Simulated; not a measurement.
# A breaking trace: 1-atom Al bridge, between Al (111) faces with pyramids, part 2 of 7

When does the contact break, and what does it conduct before?

DFT PBE, plane waves, PAW; relaxation of a junction, electrodes held but for their tips (the session's first sound run).

So far. Step 2 (Relaxing the junction, displacement 0 Å): The largest force component on a free atom ends at 0.042 eV/Å, under the limit of 0.05. The apex atoms end 5.58 Å apart, and their nearest bridge atoms lie at 2.79 Å (Al–Al) and 2.79 Å (Al–Al).

**3. The open system, displacement 0 Å**

This step: DFT PBE, plane waves, PAW; transmission of a junction between electrodes.

The cell is now read as a scatterer between two semi-infinite leads, named by two sites one period apart. The scattering states in its self-consistent potential are matched to the leads' states at each energy. A mesh across the current samples the surface zone of the faces.

input.yaml reads:

```yaml
crystal:
  lattice:
    - [8.570134188, 0.0, 0.0]
    - [4.285067094, 7.4219539206, 0.0]
    - [0.0, 0.0, 25.8079869883]
  atoms:
    - { symbol: Al, position: [0.722222222, 0.722222222, -2.0e-10] }
    - { symbol: Al, position: [0.722222222, 0.055555556, -2.0e-10] }
    - { symbol: Al, position: [0.722222222, 0.388888889, -2.0e-10] }
    - { symbol: Al, position: [0.055555556, 0.722222222, -2.0e-10] }
    - { symbol: Al, position: [0.0555555555, 0.055555556, -2.0e-10] }
    - { symbol: Al, position: [0.0555555555, 0.388888889, -2.0e-10] }
    - { symbol: Al, position: [0.388888889, 0.722222222, -2.0e-10] }
    - { symbol: Al, position: [0.3888888885, 0.055555556, -2.0e-10] }
    - { symbol: Al, position: [0.388888889, 0.388888889, -2.0e-10] }
    - { symbol: Al, position: [0.8333333335, 0.833333333, 0.0903788073] }
    - { symbol: Al, position: [0.833333333, 0.166666667, 0.0903788073] }
    - { symbol: Al, position: [0.833333333, 0.5, 0.0903788073] }
    - { symbol: Al, position: [0.166666667, 0.833333333, 0.0903788073] }
    - { symbol: Al, position: [0.1666666665, 0.166666667, 0.0903788073] }
    - { symbol: Al, position: [0.166666667, 0.5, 0.0903788073] }
    - { symbol: Al, position: [0.5, 0.833333333, 0.0903788073] }
    - { symbol: Al, position: [0.5, 0.166666667, 0.0903788073] }
    - { symbol: Al, position: [0.5, 0.5, 0.0903788073] }
    - { symbol: Al, position: [0.9444444445, 0.944444444, 0.1807576148] }
    - { symbol: Al, position: [0.944444444, 0.277777778, 0.1807576148] }
    - { symbol: Al, position: [0.9444444445, 0.611111111, 0.1807576148] }
    - { symbol: Al, position: [0.277777778, 0.944444444, 0.1807576148] }
    - { symbol: Al, position: [0.277777778, 0.277777778, 0.1807576148] }
    - { symbol: Al, position: [0.277777778, 0.611111111, 0.1807576148] }
    - { symbol: Al, position: [0.6111111115, 0.944444444, 0.1807576148] }
    - { symbol: Al, position: [0.611111111, 0.277777778, 0.1807576148] }
    - { symbol: Al, position: [0.611111111, 0.611111111, 0.1807576148] }
    - { symbol: Al, position: [0.3887236518, 0.3886371701, 0.2651312088] }
    - { symbol: Al, position: [0.7227477119, 0.3886655649, 0.2651150468] }
    - { symbol: Al, position: [0.3887380994, 0.7226893609, 0.2651242567] }
    - { symbol: Al, position: [0.5001883935, 0.4999869946, 0.3466467772] }
    - { symbol: Al, position: [0.5033980838, 0.5, 0.4548105963] }
    - { symbol: Al, position: [0.5001753881, 0.5000130054, 0.5629744154] }
    - { symbol: Al, position: [0.6114132768, 0.6113344351, 0.6445061458] }
    - { symbol: Al, position: [0.2773608219, 0.6113628299, 0.6444899838] }
    - { symbol: Al, position: [0.6114274603, 0.2773106391, 0.6444969359] }
    - { symbol: Al, position: [0.388888889, 0.388888889, 0.7288635778] }
    - { symbol: Al, position: [0.388888889, 0.722222222, 0.7288635778] }
    - { symbol: Al, position: [0.3888888885, 0.055555556, 0.7288635778] }
    - { symbol: Al, position: [0.722222222, 0.388888889, 0.7288635778] }
    - { symbol: Al, position: [0.722222222, 0.722222222, 0.7288635778] }
    - { symbol: Al, position: [0.722222222, 0.055555556, 0.7288635778] }
    - { symbol: Al, position: [0.0555555555, 0.388888889, 0.7288635778] }
    - { symbol: Al, position: [0.055555556, 0.722222222, 0.7288635778] }
    - { symbol: Al, position: [0.0555555555, 0.055555556, 0.7288635778] }
    - { symbol: Al, position: [0.5, 0.5, 0.8192423853] }
    - { symbol: Al, position: [0.5, 0.833333333, 0.8192423853] }
    - { symbol: Al, position: [0.5, 0.166666667, 0.8192423853] }
    - { symbol: Al, position: [0.833333333, 0.5, 0.8192423853] }
    - { symbol: Al, position: [0.8333333335, 0.833333333, 0.8192423853] }
    - { symbol: Al, position: [0.833333333, 0.166666667, 0.8192423853] }
    - { symbol: Al, position: [0.166666667, 0.5, 0.8192423853] }
    - { symbol: Al, position: [0.166666667, 0.833333333, 0.8192423853] }
    - { symbol: Al, position: [0.1666666665, 0.166666667, 0.8192423853] }
    - { symbol: Al, position: [0.611111111, 0.611111111, 0.9096211928] }
    - { symbol: Al, position: [0.6111111115, 0.944444444, 0.9096211928] }
    - { symbol: Al, position: [0.611111111, 0.277777778, 0.9096211928] }
    - { symbol: Al, position: [0.9444444445, 0.611111111, 0.9096211928] }
    - { symbol: Al, position: [0.9444444445, 0.944444444, 0.9096211928] }
    - { symbol: Al, position: [0.944444444, 0.277777778, 0.9096211928] }
    - { symbol: Al, position: [0.277777778, 0.611111111, 0.9096211928] }
    - { symbol: Al, position: [0.277777778, 0.944444444, 0.9096211928] }
    - { symbol: Al, position: [0.277777778, 0.277777778, 0.9096211928] }
kpoints:
  mp_grid: { grid: [4, 4, 1] }
scf:
  occupations: { method: fermi_dirac, width: 0.1 }
hamiltonian:
  xc: pbe
output:
  transmission:
    leads: [[54, 0]]
    e_range: [-0.42, 0.42]
    de: 0.035
    kmesh: [4, 4]
  write_potential: true
  write_density: true
  volumetric_format: npy
```

Run with:

```console
$ dft run input.yaml --threads 16 --pin off --max-ram 61440MiB --backend cuda --events-out ev --progress --plain --runs-dir out --max-vram 78GiB
```

Numbers of over 12 decimals in the logs are rounded to 6 here.

The program printed:

```text
[...]
Crystal: 63 atoms, lattice volume = 1641.572 Å³
Basis set: ecut = 420 eV, 32181 PW (Γ)
Bands: 158, of which v1, the nominal top of the filled ones, is band 95 counted from 1 (94 counted from 0)
Symmetry: 2 space group operations
[...]
k-points: 7 of 16 (time reversal used)
[...]
SCF iter   1: F=—  HF=-33851.644078 eV  |F-HF|=—  |Δ(HF+E_count)|=         —  Δρ=2.71e-3  dr2=3.05e0  ethr=1.77e-3  ⟨swp⟩=9.9  Hψ=6801  notcnv=0  defer=31
[...]
SCF iter   9: F=-33851.446116 eV  HF=-33851.446116 eV  |F-HF|=1.88e-8  |Δ(HF+E_count)|=   3.07e-8  Δρ=3.99e-7  dr2=2.39e-8  ethr=5.29e-11  ⟨swp⟩=24.3  Hψ=5254  notcnv=0
SCF 1 converged in 9 iterations: F = -33851.446116 eV  dr2 = 2.39e-8
[...]
transmission: 32 of 320 steps passed
transmission: 82 of 320 steps passed
[...]
transmission: 320 of 320 steps passed
[...]
SCF converged after 9 iterations
[...]
--- Transmission ---
  basis      : 559 plane waves across, 32 finite elements along
  points     : 10, standing for a mesh of 4 x 4
  on the GPU : 10 of these points
  filling    : by the input's occupations and mesh, since the crystals that have channels conduct as metals do. If one of these is a semiconductor, that mesh has misplaced its level
  energies   : 25 from -0.420000 to 0.420000 eV about the Fermi level, 0.035000 eV apart; the leads are filled to 0.000000 eV, and channels, transmission and decay are at 0.000000 eV
  crystal 0  : Al9, at the sites [54, 0], period 2.3325 Å, over 13.99 Å; its Hamiltonian steps by up to 28.8 meV: too much for a lead, lay more layers or, if its atoms are ordered, name the step of that order
    offset         : up to 0.0000 Å between an atom of the period and one for which it stands
    filled         : 8.3 meV under the level at which it is neutral
    channels       : 1.193750e1 a spin
    conductance    : 1.4629e15 S/m² at 300 K; may be off by some 0.0 % by where its bands' edges are placed, 36.9 % from the k-mesh, 0.0 % from the distance to neutral
  junction   : crystal 0 to crystal 0, -0.47 to 23.01 Å
    transmission   : 9.865659e-1 a spin
    conductance    : 1.2339e14 S/m² at 300 K (9.5326e13 on every other point, 1.2404e14 on every other energy)
    error estimate : 0.5 % from the energy spacing and 3.6 % from band edges of the leads and from resonances (wavevectors taken as independent; lower de), 36.5 % from the k-mesh, 13.9 % from the steps of its leads' Hamiltonians or their offsets (lay more layers), 0.7 % from the distance to neutral
    resistance     : 7.4205e-3 Ω µm² beyond half of each lead's own
```

It took 91 s on 1 × NVIDIA GB200 with 16 threads of Arm Neoverse V2, shared host; peak memory 7.7 GiB.

The column dr2 measures how far the density is from self-consistency, as an energy; F and HF (Harris–Foulkes) agree once it is small.

Numbers from this step:

| Quantity | Value |
| --- | --- |
| energy at zero smearing | -33850.9959 eV |
| transmission at the energy nearest the Fermi level, one spin | 0.9866 |
| step of the lead's Hamiltonian | 28.8 meV |
| conductance of the junction | 1.013 G₀ |
| conductance of the bulk lead, a 3×3 cell, mean over the mesh | 12.01 G₀ |
| channels of the bulk lead, one spin, mean over the mesh | 11.94 |

Transmission, one spin against energy, zero at the Fermi level:

| energy (eV) | transmission, one spin |
| --- | --- |
| -0.420 | 0.740 |
| -0.385 | 0.750 |
| -0.350 | 0.753 |
| -0.315 | 0.782 |
| -0.245 | 0.834 |
| -0.210 | 0.864 |
| -0.175 | 0.896 |
| -0.140 | 0.971 |
| -0.105 | 1.01 |
| -0.070 | 1.06 |
| -0.035 | 0.960 |
| 0.000 | 0.987 |
| 0.035 | 1.04 |
| 0.070 | 1.11 |
| 0.105 | 1.18 |
| 0.140 | 1.26 |
| 0.175 | 1.36 |
| 0.210 | 1.50 |
| 0.245 | 1.64 |
| 0.315 | 2 |
| 0.350 | 2.11 |
| 0.385 | 2.29 |
| 0.420 | 2.48 |

Table of open channels of the lead, one spin by energy, zero at the Fermi level:

| energy (eV) | open channels of the lead, one spin |
| --- | --- |
| -0.420 | 10.9 |
| -0.385 | 10.9 |
| -0.350 | 10.9 |
| -0.315 | 10.9 |
| -0.280 | 10.9 |
| -0.245 | 12.4 |
| -0.210 | 12.4 |
| -0.175 | 12.4 |
| -0.140 | 12.4 |
| -0.105 | 11.7 |
| -0.070 | 11.7 |
| -0.035 | 12.1 |
| 0.000 | 11.9 |
| 0.035 | 12.1 |
| 0.070 | 12.1 |
| 0.105 | 12.1 |
| 0.140 | 11.3 |
| 0.175 | 11.3 |
| 0.210 | 12.3 |
| 0.245 | 12.4 |
| 0.280 | 12.4 |
| 0.315 | 12.8 |
| 0.350 | 12.1 |
| 0.385 | 12.1 |
| 0.420 | 12.1 |

The planar mean of the electrostatic potential energy, less the Fermi level oscillates, so the rows of the table below give means over windows of 2.51 Å about each position, cut where the curve ends. Its maxima inside the range that stand out by 2 % of the span (Å: eV): 1.1: -0.453, 3.4: -0.509, 6.0: 0.750, 10.2: 3.52, 13.2: 3.52, 17.5: 0.764, 19.9: -0.492, 22.2: -0.569, 24.7: -0.496. Its minima: 2.4: -7.34, 4.7: -7.31, 6.7: 0.0784, 11.8: 2.06, 16.8: 0.0794, 18.9: -7.29, 21.1: -7.36, 23.5: -7.36.

Planar mean of the electrostatic potential energy, less the Fermi level against z; means over each step:

| z (Å) | planar mean of the electrostatic potential energy, less the Fermi level (eV) |
| --- | --- |
| 1.25 | -4.77 |
| 3.76 | -4.75 |
| 6.27 | -0.761 |
| 8.79 | 2.75 |
| 11.29 | 2.67 |
| 13.80 | 3.05 |
| 16.31 | 1.12 |
| 18.82 | -4.17 |
| 21.33 | -4.37 |
| 23.84 | -4.49 |

By hand: the program gives 1.2339 × 10^14 S/m² over the cell's cross-section of 63.61 Å² = 6.361 × 10^-19 m², so one cell conducts 7.848 × 10^-5 S. Divided by G0 = 2e²/h = 7.748 × 10^-5 S this is 1.01 G0, a resistance of 12.7 kΩ.

The conductance is 1.01 G₀. The lead's Hamiltonian steps by 28.8 meV, which the program calls too much for a lead. The largest term of the program's error estimate is 36 %, from the k-mesh.

**4. Relaxation of the scattering region, displacement 0.3 Å**

This step: DFT PBE, plane waves, PAW; relaxation of a junction, electrodes held but for their tips.

The electrodes are moved to a displacement of 0.3 Å, starting from the last relaxed geometry, with the added length put in thirds behind each tip atom and into one gap between the tips; the free atoms then relax.

The cell differs from the one that the last finished run ended in (c 25.808 → 26.108 Å).

input.yaml reads:

```yaml
crystal:
  lattice:
    - [8.570134188, 0.0, 0.0]
    - [4.285067094, 7.4219539206, 0.0]
    - [0.0, 0.0, 26.1079869883]
  atoms:
    - { symbol: Al, position: [0.722222222, 0.722222222, 0.0] }
    - { symbol: Al, position: [0.722222222, 0.055555556, 0.0] }
    - { symbol: Al, position: [0.722222222, 0.388888889, 0.0] }
    - { symbol: Al, position: [0.055555556, 0.722222222, 0.0] }
    - { symbol: Al, position: [0.055555556, 0.055555556, 0.0] }
    - { symbol: Al, position: [0.055555556, 0.388888889, 0.0] }
    - { symbol: Al, position: [0.388888889, 0.722222222, 0.0] }
    - { symbol: Al, position: [0.388888889, 0.055555556, 0.0] }
    - { symbol: Al, position: [0.388888889, 0.388888889, 0.0] }
    - { symbol: Al, position: [0.833333334, 0.833333333, 0.089340288] }
    - { symbol: Al, position: [0.833333333, 0.166666667, 0.089340288] }
    - { symbol: Al, position: [0.833333333, 0.5, 0.089340288] }
    - { symbol: Al, position: [0.166666667, 0.833333333, 0.089340288] }
    - { symbol: Al, position: [0.166666667, 0.166666667, 0.089340288] }
    - { symbol: Al, position: [0.166666667, 0.5, 0.089340288] }
    - { symbol: Al, position: [0.5, 0.833333333, 0.089340288] }
    - { symbol: Al, position: [0.5, 0.166666667, 0.089340288] }
    - { symbol: Al, position: [0.5, 0.5, 0.089340288] }
    - { symbol: Al, position: [0.944444444, 0.944444444, 0.178680577] }
    - { symbol: Al, position: [0.944444444, 0.277777778, 0.178680577] }
    - { symbol: Al, position: [0.944444445, 0.611111111, 0.178680577] }
    - { symbol: Al, position: [0.277777778, 0.944444444, 0.178680577] }
    - { symbol: Al, position: [0.277777778, 0.277777778, 0.178680577] }
    - { symbol: Al, position: [0.277777778, 0.611111111, 0.178680577] }
    - { symbol: Al, position: [0.611111112, 0.944444444, 0.178680577] }
    - { symbol: Al, position: [0.611111111, 0.277777778, 0.178680577] }
    - { symbol: Al, position: [0.611111111, 0.611111111, 0.178680577] }
    - { symbol: Al, position: [0.388723652, 0.38863717, 0.262084656] }
    - { symbol: Al, position: [0.722747712, 0.388665565, 0.26206868] }
    - { symbol: Al, position: [0.388738099, 0.722689361, 0.262077784] }
    - { symbol: Al, position: [0.500188394, 0.499986995, 0.346493796] }
    - { symbol: Al, position: [0.503398084, 0.5, 0.453414733] }
    - { symbol: Al, position: [0.500175388, 0.500013005, 0.564165916] }
    - { symbol: Al, position: [0.611413277, 0.611334435, 0.648591032] }
    - { symbol: Al, position: [0.277360822, 0.61136283, 0.648575056] }
    - { symbol: Al, position: [0.61142746, 0.277310639, 0.648581928] }
    - { symbol: Al, position: [0.388888889, 0.388888889, 0.731979135] }
    - { symbol: Al, position: [0.388888889, 0.722222222, 0.731979135] }
    - { symbol: Al, position: [0.388888889, 0.055555556, 0.731979135] }
    - { symbol: Al, position: [0.722222222, 0.388888889, 0.731979135] }
    - { symbol: Al, position: [0.722222222, 0.722222222, 0.731979135] }
    - { symbol: Al, position: [0.722222222, 0.055555556, 0.731979135] }
    - { symbol: Al, position: [0.055555556, 0.388888889, 0.731979135] }
    - { symbol: Al, position: [0.055555556, 0.722222222, 0.731979135] }
    - { symbol: Al, position: [0.055555556, 0.055555556, 0.731979135] }
    - { symbol: Al, position: [0.5, 0.5, 0.821319423] }
    - { symbol: Al, position: [0.5, 0.833333333, 0.821319423] }
    - { symbol: Al, position: [0.5, 0.166666667, 0.821319423] }
    - { symbol: Al, position: [0.833333333, 0.5, 0.821319423] }
    - { symbol: Al, position: [0.833333334, 0.833333333, 0.821319423] }
    - { symbol: Al, position: [0.833333333, 0.166666667, 0.821319423] }
    - { symbol: Al, position: [0.166666667, 0.5, 0.821319423] }
    - { symbol: Al, position: [0.166666667, 0.833333333, 0.821319423] }
    - { symbol: Al, position: [0.166666667, 0.166666667, 0.821319423] }
    - { symbol: Al, position: [0.611111111, 0.611111111, 0.910659712] }
    - { symbol: Al, position: [0.611111112, 0.944444444, 0.910659712] }
    - { symbol: Al, position: [0.611111111, 0.277777778, 0.910659712] }
    - { symbol: Al, position: [0.944444445, 0.611111111, 0.910659712] }
    - { symbol: Al, position: [0.944444444, 0.944444444, 0.910659712] }
    - { symbol: Al, position: [0.944444444, 0.277777778, 0.910659712] }
    - { symbol: Al, position: [0.277777778, 0.611111111, 0.910659712] }
    - { symbol: Al, position: [0.277777778, 0.944444444, 0.910659712] }
    - { symbol: Al, position: [0.277777778, 0.277777778, 0.910659712] }
kpoints:
  mp_grid: { grid: [2, 2, 1] }
scf:
  occupations: { method: fermi_dirac, width: 0.1 }
hamiltonian:
  xc: pbe
relax:
  constraints:
    - { sites: [0, 1, 2, 3, 4, 5, 6, 7, 8, 9, 10, 11, 12, 13, 14, 15, 16, 17, 18, 19, 20, 21, 22, 23, 24, 25, 26, 36, 37, 38, 39, 40, 41, 42, 43, 44, 45, 46, 47, 48, 49, 50, 51, 52, 53, 54, 55, 56, 57, 58, 59, 60, 61, 62] }
  f_tol: 0.05
  max_steps: 45
```

The program printed:

```text
[...]
Crystal: 63 atoms, lattice volume = 1660.654 Å³
Basis set: ecut = 420 eV, 32553 PW (Γ), exchange–correlation on 120×120×360 points (8 copies of the dense FFT grid, shifted against one another)
Bands: 158, of which v1, the nominal top of the filled ones, is band 95 counted from 1 (94 counted from 0)
Symmetry: 1 space group operations
[...]
k-points: 4
[...]
- { symbol: Al, position: [0.722222, 0.388889, 0.0] }
    - { symbol: Al, position: [0.055556, 0.722222222, 0.0] }
    - { symbol: Al, position: [0.055556, 0.055556, 0.0] }
    - { symbol: Al, position: [0.055556, 0.388889, 0.0] }
    - { symbol: Al, position: [0.388888889, 0.722222222, 0.0] }
    - { symbol: Al, position: [0.388889, 0.055556, 0.0] }
[...]
- { symbol: Al, position: [0.944444, 0.277777778, 0.910660] }
    - { symbol: Al, position: [0.277778, 0.611111111, 0.910660] }
    - { symbol: Al, position: [0.277778, 0.944444, 0.910660] }
    - { symbol: Al, position: [0.277778, 0.277777778, 0.910660] }
[key lines of the parts left out:]
SCF converged after 6 iterations
```

Wall time 1.9 s (1 × NVIDIA GB200 with 16 threads); peak memory 1.3 GiB.

Relaxation path:

| step | energy less that of the first step (eV) | largest force component (eV/Å) |
| --- | --- | --- |
| 1 | 0.0000 | 0.4834 |
| 2 | -0.0280 | 0.0936 |
| 3 | -0.0315 | 0.0468 |

The atoms that moved most (Å):

| atom | dx | dy | dz | length |
| --- | --- | --- | --- | --- |
| Al31 | -0.001 | 0.000 | -0.064 | 0.064 |
| Al33 | -0.001 | 0.000 | 0.056 | 0.056 |
| Al32 | -0.014 | 0.000 | 0.022 | 0.026 |
| Al34 | -0.005 | -0.002 | -0.009 | 0.010 |
| Al36 | 0.000 | 0.005 | -0.009 | 0.010 |
| Al35 | 0.004 | -0.003 | -0.008 | 0.010 |
| Al29 | -0.004 | 0.002 | 0.007 | 0.008 |
| Al30 | 0.000 | -0.004 | 0.007 | 0.008 |

By hand: the energy changes by +0.1538 eV over 0.30 Å, a mean force of 0.513 eV/Å × 1.602 = 0.82 nN, on the relaxations' thin mesh.

The largest force component on a free atom ends at 0.047 eV/Å, under the limit of 0.05. The apex atoms end 5.80 Å apart, and their nearest bridge atoms lie at 2.88 Å (Al–Al) and 2.93 Å (Al–Al).

(Part 2 of 7 ends here.)

[Logs are printed without paths, hosts, clocks, repeated set-up lines and the standing remarks that a program may print on its own settings, such as how far it seeks lower states.]

[Hosts, paths, dates, database ids (printed as entryN), source tags and the programs' standing remarks are cut or masked in the printed files.]
